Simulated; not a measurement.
```
! title: Mo2N monolayer: relaxing the cell for a phonon run
! method: DFT LDA, scalar-relativistic, plane waves, PAW
! program: unnamed code
! settings of one run: cutoff 420 eV, 18×18×1 k-mesh, Methfessel-Paxton occupations, smearing width 0.15 eV
! cost: 3 runs, 27 s in all on 8 threads of Arm Neoverse V2, shared host (the runs of this entry)
! notes: This run has no spin polarisation although its electron count is odd. Values taken over the cell’s volume include its vacuum. The program’s warnings: xc potential rough in thin density. The starting cell was built on a prototype and not taken from a measurement.
! space group after relaxation (within 0.01 Å): P-3m1
! lattice constant a: 2.758 Å
! lattice constant b: 2.758 Å
! area per atom: 2.20 Å²
CELL_PARAMETERS angstrom
2.75785 0.00000 0.00000
-1.37892 2.38837 0.00000
0.00000 0.00000 28.60000
ATOMIC_POSITIONS crystal
N 0.00000 0.00000 0.34965
Mo 0.33333 0.66667 0.39760
Mo 0.66667 0.33333 0.30171
```

[Logs are printed without paths, hosts, clocks, repeated set-up lines and the standing remarks that a program may print on its own settings, such as how far it seeks lower states.]

[Hosts, paths, dates, database ids (printed as entryN), source tags and the programs' standing remarks are cut or masked in the printed files.]
